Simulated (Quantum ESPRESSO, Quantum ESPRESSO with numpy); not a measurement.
# GeBr2 (invented, fluorite type): band edges, effective masses and transport, part 2 of 2

How do electrons and holes move in GeBr2 (invented, fluorite type)? Find the band edges, their curvature and the transport coefficients against doping.

Quantum ESPRESSO 7.5; DFT PBE, scalar-relativistic, plane waves, PseudoDojo norm-conserving pseudopotentials.

So far. Step 6 (Bands along a path): On this path the gap is indirect, 1.78 eV, with the valence top at X and the conduction bottom between Γ and X. The least direct gap is 2.05 eV. Step 9 (Effective masses): The refined gap is 1.779 eV, 72 meV under the value on the ground-state mesh, which misses an extremum.

### Step 10. Boltzmann transport at constant relaxation time (continued)

Rigid bands, constant relaxation time; rows that the mesh does not resolve are left out; x, y and z agree. Transport, by row, the first 40 of 48 rows:

```tsv
T (K)	doping (cm^-3, + holes)	mu - E_VBM (eV)	S x (uV/K)	sigma/tau x (1/(Ω m s))	kappa_e/tau x (W/(m K s))	S² sigma/tau x (W/(m K² s))	R_H, B along z (cm³/C)	Lorenz number (1e-8 V²/K²)	conductivity mass (m_e)	minority/majority carriers	mean S with tau ~ 1/DOS (uV/K)
300	-1.00e21	2	-52	6.36e19	4.47e14	1.72e11	-0.00545	2.35	0.443	3.40e-35	-29
300	-3.00e20	1.882	-93.2	2.08e19	1.41e14	1.80e11	-0.0187	2.27	0.407	1.10e-32	-49.4
300	-1.00e20	1.819	-152.4	7.48e18	4.72e13	1.74e11	-0.0566	2.1	0.377	3.80e-31	-96.4
300	-3.00e19	1.773	-238.6	2.33e18	1.40e13	1.33e11	-0.191	2	0.363	7.50e-30	-176.1
300	-1.00e19	1.74	-327.3	7.87e17	4.64e12	8.43e10	-0.575	1.97	0.358	8.10e-29	-262.4
300	-3.00e18	1.707	-428.8	2.37e17	1.39e12	4.36e10	-1.92	1.95	0.356	9.60e-28	-362.9
300	-1.00e18	1.678	-522.8	7.92e16	4.63e11	2.16e10	-5.76	1.95	0.356	8.80e-27	-456.7
300	-1.00e17	1.618	-720.9	7.92e15	4.62e10	4.12e9	-57.6	1.95	0.356	8.90e-25	-654.7
300	1.00e17	0.1863	845.7	3.24e15	1.79e10	2.32e9	29.4	1.84	0.869	8.90e-25	799.3
300	1.00e18	0.1267	647.3	3.24e16	1.79e11	1.36e10	2.94	1.84	0.869	8.80e-27	600.9
300	3.00e18	0.0982	552.7	9.72e16	5.37e11	2.97e10	0.979	1.84	0.869	9.80e-28	506.5
300	1.00e19	0.0667	449.3	3.24e17	1.79e12	6.55e10	0.293	1.84	0.869	8.60e-29	403.5
300	3.00e19	0.037	355.6	9.74e17	5.41e12	1.23e11	0.0976	1.85	0.868	9.20e-30	310.8
300	1.00e20	0.0016	254.9	3.26e18	1.84e13	2.12e11	0.0291	1.88	0.865	7.00e-31	213
300	3.00e20	-0.0389	168.4	9.84e18	5.82e13	2.79e11	0.00954	1.97	0.859	4.90e-32	130.7
300	1.00e21	-0.1086	91.2	3.25e19	2.11e14	2.71e11	0.00268	2.16	0.867	9.80e-34	58.6
600	-1.00e21	1.988	-94.9	6.23e19	7.88e14	5.60e11	-0.00546	2.11	0.453	8.10e-18	-54.8
600	-3.00e20	1.857	-164.6	2.00e19	2.48e14	5.43e11	-0.0186	2.06	0.422	3.40e-16	-106.5
600	-1.00e20	1.776	-243.2	6.94e18	8.37e13	4.11e11	-0.0563	2.01	0.406	4.90e-15	-176.5
600	-3.00e19	1.705	-340.1	2.12e18	2.52e13	2.45e11	-0.189	1.98	0.398	6.50e-14	-270
600	-1.00e19	1.645	-432.6	7.11e17	8.40e12	1.33e11	-0.567	1.97	0.396	6.10e-13	-361.5
600	-3.00e18	1.582	-535.6	2.14e17	2.52e12	6.13e10	-1.89	1.97	0.395	6.90e-12	-464.1
600	-1.00e18	1.525	-630	7.13e16	8.41e11	2.83e10	-5.67	1.96	0.395	6.30e-11	-558.4
600	-1.00e17	1.406	-828.4	7.13e15	8.41e10	4.90e9	-56.7	1.96	0.395	6.30e-9	-756.7
600	1.00e17	0.4295	935.2	3.20e15	3.60e10	2.80e9	26.8	1.87	0.88	6.30e-9	883.9
600	1.00e18	0.3104	736.8	3.20e16	3.60e11	1.74e10	2.68	1.87	0.88	6.30e-11	685.5
600	3.00e18	0.2535	642.2	9.61e16	1.08e12	3.96e10	0.893	1.88	0.88	7.00e-12	590.9
600	1.00e19	0.191	538.5	3.20e17	3.61e12	9.29e10	0.268	1.88	0.88	6.20e-13	487.3
600	3.00e19	0.1333	444.2	9.60e17	1.08e13	1.90e11	0.0891	1.88	0.88	6.80e-14	393.2
600	1.00e20	0.0681	341.8	3.20e18	3.64e13	3.74e11	0.0266	1.9	0.881	5.80e-15	291.1
600	3.00e20	0.003	250.7	9.56e18	1.11e14	6.01e11	0.00871	1.94	0.884	5.50e-16	201.1
600	1.00e21	-0.0867	159.5	3.13e19	3.89e14	7.97e11	0.00245	2.07	0.9	2.90e-17	111.8
900	-1.00e21	1.967	-129.2	5.98e19	1.04e15	9.99e11	-0.00548	1.94	0.471	7.70e-12	-81.4
900	-3.00e20	1.817	-213.1	1.91e19	3.25e14	8.68e11	-0.0185	1.89	0.442	1.80e-10	-151.6
900	-1.00e20	1.714	-299.5	6.54e18	1.10e14	5.86e11	-0.0559	1.87	0.431	2.00e-9	-232.2
900	-3.00e19	1.614	-399.9	1.98e18	3.32e13	3.17e11	-0.187	1.86	0.427	2.40e-8	-330.3
900	-1.00e19	1.527	-493.6	6.62e17	1.11e13	1.61e11	-0.562	1.86	0.425	2.20e-7	-423.3
900	-3.00e18	1.433	-596.9	1.99e17	3.32e12	7.09e10	-1.87	1.86	0.425	2.50e-6	-526.5
900	-1.00e18	1.347	-691.5	6.64e16	1.11e12	3.17e10	-5.62	1.86	0.425	2.30e-5	-620.9
900	-1.00e17	1.169	-887.2	6.66e15	1.47e11	5.24e9	-55.9	2.46	0.424	0.0023	-818.4
```

Mean of the diagonal. The Seebeck coefficient by p-type doping:

```tsv
p-type doping (cm^-3)	300 K (μV/K)	600 K (μV/K)	900 K (μV/K)
1.0e17	846	935	981
1.0e18	647	737	794
3.0e18	553	642	700
1.0e19	449	538	596
3.0e19	356	444	502
1.0e20	255	342	399
3.0e20	168	251	306
1.0e21	91.2	160	210
```

The density of states has structure finer than the step of the table below, so its rows give means over 0.2 eV, whole bins alone (the curve runs from -1.5 to 3.26 eV). Peaks (eV: height): -1.00: 5.46, -0.86: 6.32, -0.52: 6.14.

Density of states against energy, zero at the valence-band maximum; means over each step:

energy (eV), density of states (states/eV/cell) and a bar:
```
     -1.4       2.17 ############
     -1.2       3.24 ##################
     -1.0       4.45 #########################
     -0.8       4.68 ###########################
     -0.6       5.29 ##############################
     -0.4       4.10 #######################
     -0.2       1.60 #########
      0.0       0.33 ##
      0.2       0.00 
      0.4       0.00 
      0.6       0.00 
      0.8       0.00 
      1.0       0.00 
      1.2       0.00 
      1.4       0.00 
      1.6       0.00 
      1.8       0.15 #
      2.0       0.63 ####
      2.2       1.07 ######
      2.4       1.26 #######
      2.6       1.50 ########
      2.8       1.73 ##########
      3.0       2.06 ############
```

Settings: bands on 14×14×14 points, 692 star functions (5 a point), sums on 90×90×90; no shift of the gap.

The thermal density-of-states mass of electrons, 1.6 mₑ, agrees with 1.4 mₑ from the curvature and the valley count.

### Step 11. Results

| Property | Result |
| --- | --- |
| gap | 1.779 eV, indirect |
| valence-band maximum | X |
| conduction-band minimum | Γ–X at 0.50 |
| electron masses (mₑ) | 0.281, 0.281, 1.03 |
| electron valleys | 6 |
| hole masses (mₑ) | 0.342, 3.08, 3.08 |
| hole valleys | 3 |
| Seebeck coefficient at 300 K, n-type 1e19 cm⁻³ (x, y, z) | -327, -327, -327 µV/K |
| Seebeck coefficient at 300 K, p-type 1e19 cm⁻³ (x, y, z) | 449, 449, 449 µV/K |

**Reading.** GeBr2 (invented, fluorite type) has an indirect gap of 1.78 eV at this level, from X to Γ–X at 0.50, with conductivity masses of 0.37 mₑ (from the curvature) for electrons and 0.84 mₑ for holes. The conduction valley is strongly anisotropic: its heaviest mass is 3.7 times its lightest. At 1e20 cm⁻³ and 300 K the power factor over τ is larger for holes, by a factor of 1.2; equal relaxation times are assumed, which favours heavy bands. Between 1e17 and 1e18 cm⁻³ the Seebeck coefficient of holes falls by 198 µV/K, the (k/e) ln 10 = 198 µV/K a decade of a non-degenerate gas. Semilocal functionals usually give gaps that are too small, and light masses that are too light along with them. Spin–orbit coupling is left out, which can shift and split bands of the heavier elements. The structure was built on a prototype and is not known to exist; its stability against other structures was not tested. A zone-centre mode is imaginary: this structure is unstable and would distort.

Measured cost of this study's runs, whether or not they are used above (Quantum ESPRESSO's pw.x, PBE, GeBr2, 3 atoms, cutoff 78 Ry), all on 4 MPI ranks of Arm Neoverse V2, shared host:

| run | k-mesh | dense mesh | runs | wall time |
| --- | --- | --- | --- | --- |
| SCF | 6×6×6 | – | 2 | 5.8 to 13 s each |
| cell relaxation | 6×6×6 | – | 1 | 50 s |
| states at fixed density | 14×14×14 | 14×14×14 | 1 | 43 s |
| bands at fixed density | – | – | 4 | 8.1 to 64 s each |

Each time is that of one step. Some steps read the files of earlier runs, which need not all be listed here.

[Launcher and loader lines and one remark on files are left out of these logs.]

[Logs are printed without paths, hosts, clocks, repeated set-up lines and the standing remarks that a program may print on its own settings, such as how far it seeks lower states.]

[Hosts, paths, dates, database ids (printed as entryN), source tags and the programs' standing remarks are cut or masked in the printed files.]
